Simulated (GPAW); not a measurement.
# Mo(110): dipole along the normal against field, fitted and tested on a withheld row

System: Mo(110), 7 Mo in the cell. Cell as run: a = 2.728, b = 2.728, c = 27.364 Å, angles 90.0, 90.0, 70.5°, 7 atoms. From the study “Screening of a field by a 7-layer slab of Mo(110)”.

Method: GPAW, PAW setups; slab in vacuum, relaxation; induced dipole against applied field (GPAW 26.7.0). Settings shared by all rows: cutoff 400 eV. The two faces differ by 0.10 eV, the step that the slab's dipole makes (e p/(ε0 A) gives 0.10 eV), so the dipole layer is needed. The lowest atoms were held at bulk positions, which alone makes the faces unlike. The in-plane lattice was kept as typed, which isn't the functional's own and leaves some strain; spin-orbit coupling and temperature are left out.

Results; the value marked ? is withheld:

```tsv
field (V/Å)	dipole along the normal (e·Å)
-0.2	-0.1308
-0.1	-0.0634
-0.05	?
0	0.0040
0.05	0.0376
0.1	0.0713
0.2	0.1387
0.3	0.2061
```

**Question.** Choose a law, fit it, and give the withheld dipole along the normal (field = -0.05 V/Å).

**Law.** In a weak field the induced dipole is proportional to the field, so the points should lie on a straight line whose intercept is the permanent dipole. In symbols, p = c0 + c1 F, with dipole along the normal in e·Å.

**Fit.** Least squares on 7 rows: the means are 0.05 for F and 0.0376429 for the value; the sums about the means are Sxx = 0.175 and Sxy = 0.117905. So c1 = Sxy/Sxx = 0.673743 and c0 = 0.0376429 − c1 × 0.05 = 0.0039557.

```tsv
field (V/Å)	computed	fit	computed − fit
-0.2	-0.1308	-0.13079	-0.00001
-0.1	-0.0634	-0.06342	0.00002
0	0.0040	0.00396	0.00004
0.05	0.0376	0.03764	-0.00004
0.1	0.0713	0.07133	-0.00003
0.2	0.1387	0.13870	0.00000
0.3	0.2061	0.20608	0.00002
```

The slope, 0.674 e Å²/V, is the response of the cell; times 14.40 eV Å it is a polarisability volume α of 9.7 Å³. Over the cell's area of 7.016 Å², 4πα/A = 17.4 Å, which in a slab model is d (1 − 1/ε).

**Prediction.** At field = -0.05 V/Å the law predicts -0.02973 e·Å. The computed value is -0.0296 e·Å, 0.00013 above the prediction. The row lies between fitted rows, so this is an interpolation. The miss is 4.7 times the rms residual of the fit, 0.00003.

Measured cost of this study's runs, whether or not they are used above (GPAW, whole script, PBE, Mo, 7 atoms, k-mesh 12×12, cutoff 400 eV): 8 runs, 8.9 to 16 min each, on 1 thread of Intel Xeon Platinum 8488C (Sapphire Rapids), shared host.

[Logs are printed without paths, hosts, clocks, repeated set-up lines and the standing remarks that a program may print on its own settings, such as how far it seeks lower states.]

[Hosts, paths, dates, database ids (printed as entryN), source tags and the programs' standing remarks are cut or masked in the printed files.]
